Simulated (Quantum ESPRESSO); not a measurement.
# Band extrema and thermoelectric coefficients of KCuBr2 (invented, CuAu-ordered zincblende type)

How do electrons and holes move in KCuBr2 (invented, CuAu-ordered zincblende type)? Find the band edges, their curvature and the transport coefficients against doping.

Method: DFT PBEsol, scalar-relativistic, plane waves, GBRV ultrasoft pseudopotentials, in Quantum ESPRESSO 7.5.

### 1. The starting structure

It takes space group P-4m2 (No. 115, tetragonal). The conventional cell has a = 4.679 Å, b = 4.679 Å, c = 6.616 Å, α = 90.00°, β = 90.00°, γ = 90.00°. Nearest to K lie 4 Br at 2.87 Å. Cu has 4 Br at 2.87 Å nearest. Nearest to Br lie 2 K at 2.87 Å and 2 Cu at 2.87 Å. Farther neighbours and most contacts between anions are not listed.

Structure file:

```cif
data_structure
_symmetry_space_group_name_H-M 'P 1'
_symmetry_Int_Tables_number 1
_cell_length_a 4.6785
_cell_length_b 4.6785
_cell_length_c 6.6164
_cell_angle_alpha 90.000
_cell_angle_beta 90.000
_cell_angle_gamma 90.000
_cell_volume 144.82
loop_
_atom_site_label
_atom_site_type_symbol
_atom_site_fract_x
_atom_site_fract_y
_atom_site_fract_z
_atom_site_occupancy
K1 K 0.00000 0.00000 0.00000 1
Cu2 Cu 0.50000 0.50000 0.50000 1
Br3 Br 0.00000 0.50000 0.25000 1
Br4 Br 0.50000 0.00000 0.75000 1
```

### 2. A first look on a coarse mesh

A coarse mesh with broad smearing shows cheaply whether there is a gap and how far the cell is from rest. The later settings follow from it.

The input, probe.in:

```
 &control
    calculation='scf',
    prefix='x',
    outdir='./tmp',
    pseudo_dir='./pseudo',
    tprnfor=.true.,
    tstress=.true.,
    verbosity='high',
 /
 &system
    ibrav=0,
    nat=4,
    ntyp=3,
    ecutwfc=45.0,
    ecutrho=270.0,
    occupations='smearing',
    smearing='gaussian',
    degauss=0.01,
 /
 &electrons
    conv_thr=1.0d-07,
    mixing_beta=0.7,
    electron_maxstep=100,
 /
ATOMIC_SPECIES
 K      39.0983  K.upf
 Cu     63.5460  Cu.upf
 Br     79.9040  Br.upf
CELL_PARAMETERS angstrom
     4.678530000    0.000000000    0.000000000
     0.000000000    4.678530000    0.000000000
     0.000000000    0.000000000    6.616430000
ATOMIC_POSITIONS crystal
 K      0.000000000   0.000000000   0.000000000
 Cu     0.500000000   0.500000000   0.500000000
 Br     0.000000000   0.500000000   0.250000000
 Br     0.500000000   0.000000000   0.750000000
K_POINTS automatic
 4 4 4 0 0 0
```

The run is started by

```console
OMP_NUM_THREADS=1 mpirun -n 4 pw.x -nk 4 -in probe.in > probe.out
```

The log of the run:

```text
Program PWSCF v.7.5

     This program is part of the open-source Quantum ESPRESSO suite
     for quantum simulation of materials; please cite
         "P. Giannozzi et al., J. Phys.:Condens. Matter 21 395502 (2009);
         "P. Giannozzi et al., J. Phys.:Condens. Matter 29 465901 (2017);
         "P. Giannozzi et al., J. Chem. Phys. 152 154105 (2020);
     in publications or presentations arising from this work. More details at

     Message from routine setup:
     using ibrav=0 with symmetry is DISCOURAGED, use correct ibrav instead

     G-vector sticks info
     --------------------
     sticks:   dense  smooth     PW     G-vecs:    dense   smooth      PW
     Sum        1685    1117    333                73285    39793    6361

     Using Slab Decomposition

     bravais-lattice index     =            0
     lattice parameter (alat)  =       8.8411  a.u.
     unit-cell volume          =     977.3253 (a.u.)^3
     number of atoms/cell      =            4
     number of atomic types    =            3
     number of electrons       =        42.00
     number of Kohn-Sham states=           25
     kinetic-energy cutoff     =      45.0000  Ry
     charge density cutoff     =     270.0000  Ry
     scf convergence threshold =      1.0E-07
     mixing beta               =       0.7000
     number of iterations used =            8  plain     mixing
     Exchange-correlation= SLA  PW   PSX  PSC
                           (   1   4  10   8   0   0   0)

     celldm(1)=   8.841140  celldm(2)=   0.000000  celldm(3)=   0.000000
     celldm(4)=   0.000000  celldm(5)=   0.000000  celldm(6)=   0.000000

     crystal axes: (cart. coord. in units of alat)
               a(1) = (   1.000000   0.000000   0.000000 )
               a(2) = (   0.000000   1.000000   0.000000 )
               a(3) = (   0.000000   0.000000   1.414211 )

     reciprocal axes: (cart. coord. in units 2 pi/alat)
               b(1) = (  1.000000  0.000000  0.000000 )
               b(2) = (  0.000000  1.000000  0.000000 )
               b(3) = (  0.000000  0.000000  0.707108 )

     PseudoPot. # 1 for K  read from file:
     ./pseudo/K.upf
     Pseudo is Ultrasoft + core correction, Zval =  9.0
     Using radial grid of  841 points,  6 beta functions with:
                l(1) =   0
                l(2) =   0
                l(3) =   1
                l(4) =   1
                l(5) =   2
                l(6) =   2
     Q(r) pseudized with  6 coefficients,  rinner =    1.500   1.500   1.500
                                                       1.500   1.500

     PseudoPot. # 2 for Cu read from file:
     ./pseudo/Cu.upf
     Pseudo is Ultrasoft + core correction, Zval = 19.0
     Using radial grid of  867 points,  6 beta functions with:
                l(1) =   0
                l(2) =   0
                l(3) =   1
                l(4) =   1
                l(5) =   2
                l(6) =   2
     Q(r) pseudized with  8 coefficients,  rinner =    1.150   1.150   1.150
                                                       1.150   1.150

     PseudoPot. # 3 for Br read from file:
     ./pseudo/Br.upf
     Pseudo is Ultrasoft + core correction, Zval =  7.0
     Using radial grid of  879 points,  6 beta functions with:
                l(1) =   0
                l(2) =   0
                l(3) =   1
                l(4) =   1
                l(5) =   2
                l(6) =   2
     Q(r) pseudized with  8 coefficients,  rinner =    1.200   1.200   1.200
                                                       1.200   1.200

     atomic species   valence    mass     pseudopotential
     K                 9.00    39.09830     K ( 1.00)
     Cu               19.00    63.54600     Cu( 1.00)
     Br                7.00    79.90400     Br( 1.00)

      8 Sym. Ops. (no inversion) found

                                    s                        frac. trans.

      isym =  1     identity

 cryst.   s( 1) = (     1          0          0      )
                  (     0          1          0      )
                  (     0          0          1      )

 cart.    s( 1) = (  1.0000000  0.0000000  0.0000000 )
                  (  0.0000000  1.0000000  0.0000000 )
                  (  0.0000000  0.0000000  1.0000000 )

      isym =  2     180 deg rotation - cart. axis [0,0,1]

 cryst.   s( 2) = (    -1          0          0      )
                  (     0         -1          0      )
                  (     0          0          1      )

 cart.    s( 2) = ( -1.0000000  0.0000000  0.0000000 )
                  (  0.0000000 -1.0000000  0.0000000 )
                  (  0.0000000  0.0000000  1.0000000 )

      isym =  3     180 deg rotation - cart. axis [1,1,0]

 cryst.   s( 3) = (     0          1          0      )
                  (     1          0          0      )
                  (     0          0         -1      )

 cart.    s( 3) = (  0.0000000  1.0000000  0.0000000 )
                  (  1.0000000  0.0000000  0.0000000 )
                  (  0.0000000  0.0000000 -1.0000000 )

      isym =  4     180 deg rotation - cart. axis [1,-1,0]

 cryst.   s( 4) = (     0         -1          0      )
                  (    -1          0          0      )
                  (     0          0         -1      )

 cart.    s( 4) = (  0.0000000 -1.0000000  0.0000000 )
                  ( -1.0000000  0.0000000  0.0000000 )
                  (  0.0000000  0.0000000 -1.0000000 )

      isym =  5     inv. 180 deg rotation - cart. axis [0,1,0]

 cryst.   s( 5) = (     1          0          0      )
[...]
cart.    s( 5) = (  1.0000000  0.0000000  0.0000000 )
[...]
isym =  6     inv. 180 deg rotation - cart. axis [1,0,0]

 cryst.   s( 6) = (    -1          0          0      )
[...]
cart.    s( 6) = ( -1.0000000  0.0000000  0.0000000 )
[...]
isym =  7     inv.  90 deg rotation - cart. axis [0,0,-1]

 cryst.   s( 7) = (     0          1          0      )
                  (    -1          0          0      )
                  (     0          0         -1      )

 cart.    s( 7) = (  0.0000000 -1.0000000  0.0000000 )
                  (  1.0000000  0.0000000  0.0000000 )
                  (  0.0000000  0.0000000 -1.0000000 )

      isym =  8     inv.  90 deg rotation - cart. axis [0,0,1]

 cryst.   s( 8) = (     0         -1          0      )
                  (     1          0          0      )
                  (     0          0         -1      )

 cart.    s( 8) = (  0.0000000  1.0000000  0.0000000 )
                  ( -1.0000000  0.0000000  0.0000000 )
[...]
8.3641

     occupation numbers
[...]
0.0000

          k = 0.0000-0.5000 0.0000 (  4986 PWs)   bands (ev):

[...]
7.9945

     occupation numbers
[...]
0.0000

          k = 0.0000-0.5000 0.1768 (  4988 PWs)   bands (ev):

[...]
8.2543

     occupation numbers
[...]
0.0000

          k = 0.0000-0.5000-0.3536 (  4976 PWs)   bands (ev):

[...]
occupation numbers
[...]
k = 0.2500 0.2500 0.0000 (  4965 PWs)   bands (ev):

[...]
occupation numbers
[...]
k = 0.2500 0.2500 0.1768 (  4977 PWs)   bands (ev):

[...]
occupation numbers
[...]
k = 0.2500 0.2500-0.3536 (  4986 PWs)   bands (ev):

[...]
occupation numbers
[...]
k = 0.2500-0.5000 0.0000 (  4966 PWs)   bands (ev):

[...]
occupation numbers
[...]
k = 0.2500-0.5000 0.1768 (  4980 PWs)   bands (ev):

[...]
occupation numbers
[...]
k = 0.2500-0.5000-0.3536 (  4988 PWs)   bands (ev):

[...]
8.0148

     occupation numbers
[...]
0.0000

          k =-0.5000-0.5000 0.0000 (  4996 PWs)   bands (ev):

[...]
8.5190

     occupation numbers
[...]
0.0000

          k =-0.5000-0.5000 0.1768 (  4992 PWs)   bands (ev):

[...]
8.3276

     occupation numbers
[...]
1.0000   1.0000   1.0000   1.0000   1.0000   1.0000   1.0000   1.0000
     1.0000   1.0000   1.0000   1.0000   1.0000   0.0000   0.0000   0.0000
     0.0000

          k =-0.5000-0.5000-0.3536 (  4976 PWs)   bands (ev):

  -107.5305 -65.1529 -65.1348 -65.1348 -26.7104 -12.2930 -12.2930 -10.3998
   -10.1086 -10.1086  -1.2812  -0.8375  -0.2620  -0.1985  -0.1985  -0.1973
     1.7860   1.7974   1.7974   1.8642   1.9172   5.4493   6.8285   6.8285
     8.1104

     occupation numbers
     1.0000   1.0000   1.0000   1.0000   1.0000   1.0000   1.0000   1.0000
     1.0000   1.0000   1.0000   1.0000   1.0000   1.0000   1.0000   1.0000
     1.0000   1.0000   1.0000   1.0000   1.0000   0.0000   0.0000   0.0000
     0.0000

     the Fermi energy is     2.6969 ev

!    total energy              =    -541.61711872 Ry
     estimated scf accuracy    <       0.00000008 Ry
     smearing contrib. (-TS)   =      -0.00000000 Ry
     internal energy E=F+TS    =    -541.61711872 Ry

     The total energy is F=E-TS. E is the sum of the following terms:
     one-electron contribution =    -503.16212061 Ry
     hartree contribution      =     262.12662766 Ry
     xc contribution           =     -86.74287026 Ry
     ewald contribution        =    -213.83875551 Ry

     convergence has been achieved in  11 iterations

     Forces acting on atoms (cartesian axes, Ry/au):

     atom    1 type  1   force =     0.00000000    0.00000000    0.00000000
     atom    2 type  2   force =     0.00000000    0.00000000    0.00000000
     atom    3 type  3   force =     0.00000000    0.00000000    0.06981450
     atom    4 type  3   force =     0.00000000    0.00000000   -0.06981450
     The non-local contrib.  to forces
     atom    1 type  1   force =     0.00000000    0.00000000    0.00000000
     atom    2 type  2   force =     0.00000000    0.00000000    0.00000000
     atom    3 type  3   force =     0.00000000    0.00000000   -0.06600269
     atom    4 type  3   force =     0.00000000    0.00000000    0.06600269
     The ionic contribution  to forces
     atom    1 type  1   force =    -0.00000000   -0.00000000   -0.00000000
     atom    2 type  2   force =     0.00000000    0.00000000   -0.00000000
     atom    3 type  3   force =    -0.00000000   -0.00000000   -4.22448311
     atom    4 type  3   force =    -0.00000000   -0.00000000    4.22448311
     The local contribution  to forces
     atom    1 type  1   force =    -0.00000000   -0.00000000    0.00000000
     atom    2 type  2   force =     0.00000000    0.00000000    0.00000000
     atom    3 type  3   force =    -0.00000000    0.00000000    4.37660261
     atom    4 type  3   force =     0.00000000   -0.00000000   -4.37660261
     The core correction contribution to forces
[...]
The Hubbard contrib.    to forces
     atom    1 type  1   force =     0.00000000    0.00000000    0.00000000
     atom    2 type  2   force =     0.00000000    0.00000000    0.00000000
     atom    3 type  3   force =     0.00000000    0.00000000    0.00000000
     atom    4 type  3   force =     0.00000000    0.00000000    0.00000000
     The SCF correction term to forces
     atom    1 type  1   force =    -0.00000000    0.00000000   -0.00000000
     atom    2 type  2   force =     0.00000000    0.00000000   -0.00000000
     atom    3 type  3   force =    -0.00000000    0.00000000    0.00035212
     atom    4 type  3   force =     0.00000000   -0.00000000   -0.00035212

     Total force =     0.098733     Total SCF correction =     0.000498

     Computing stress (Cartesian axis) and pressure

          total   stress  (Ry/bohr**3)                   (kbar)     P=      -10.51
  -0.00006444   0.00000000   0.00000000           -9.48        0.00        0.00
   0.00000000  -0.00006444   0.00000000            0.00       -9.48        0.00
   0.00000000   0.00000000  -0.00008540            0.00        0.00      -12.56

     kinetic stress (kbar)   7807.17     -0.00      0.00
                               -0.00   7807.17      0.00
                                0.00      0.00   7805.90

     local   stress (kbar) -11355.71      0.00     -0.00
                                0.00 -11355.71      0.00
                               -0.00      0.00  -7876.81

     nonloc. stress (kbar)   2989.14      0.00      0.00
                                0.00   2989.14      0.00
                                0.00      0.00   2985.49

     hartree stress (kbar)  13744.85      0.00      0.00
                                0.00  13744.85     -0.00
                                0.00     -0.00  11965.08

     exc-cor stress (kbar)   1442.69      0.00     -0.00
                                0.00   1442.69      0.00
                               -0.00      0.00   1442.76

     corecor stress (kbar)  -4474.68      0.00     -0.00
                                0.00  -4474.68     -0.00
                               -0.00     -0.00  -4474.29

     ewald   stress (kbar) -10162.94      0.00      0.00
                                0.00 -10162.94      0.00
                                0.00      0.00 -11860.70

     hubbard stress (kbar)      0.00      0.00      0.00
                                0.00      0.00      0.00
                                0.00      0.00      0.00

     DFT-D   stress (kbar)      0.00      0.00      0.00
[...]
XDM     stress (kbar)      0.00      0.00      0.00
[...]
dft-nl  stress (kbar)      0.00      0.00      0.00
                                0.00      0.00      0.00
                                0.00      0.00      0.00

     TS-vdW  stress (kbar)      0.00      0.00      0.00
                                0.00      0.00      0.00
                                0.00      0.00      0.00

     MDB     stress (kbar)      0.00      0.00      0.00
                                0.00      0.00      0.00
                                0.00      0.00      0.00

     3D-RISM stress (kbar)      0.00      0.00      0.00
                                0.00      0.00      0.00
                                0.00      0.00      0.00

     Writing all to output data dir ./tmp/x.save/ :
     XML data file, charge density, pseudopotentials, collected wavefunctions

   JOB DONE.
```

The job ended after 25 s (4 MPI ranks of Arm Neoverse V2, shared host; peak memory 0.15 GiB; 98 s of CPU time).

A gap read on the k-mesh alone can miss the band edges.

Numbers from this step:

```yaml
free_energy: -7369.0763 eV
energy_per_atom: -1842.2691 eV
volume_per_atom: 36.21 Å³
pressure: -1.051 GPa
gap_on_the_ground_state_mesh: 1.089 eV
```

Force by atom:

| atom | x (eV/Å) | y (eV/Å) | z (eV/Å) | size |
| --- | --- | --- | --- | --- |
| K1 | 0.00 | 0.00 | 0.00 | 0.00 |
| Cu2 | 0.00 | 0.00 | 0.00 | 0.00 |
| Br3 | 0.00 | 0.00 | 1.79 | 1.79 |
| Br4 | 0.00 | 0.00 | -1.79 | 1.79 |

The cell starts stretched (-1.1 GPa), and the mesh shows a gap of 1.09 eV.

(Continued in part 2 of 8.)

[Launcher and loader lines and one remark on files are left out of these logs.]

[Logs are printed without paths, hosts, clocks, repeated set-up lines and the standing remarks that a program may print on its own settings, such as how far it seeks lower states.]

[Hosts, paths, dates, database ids (printed as entryN), source tags and the programs' standing remarks are cut or masked in the printed files.]
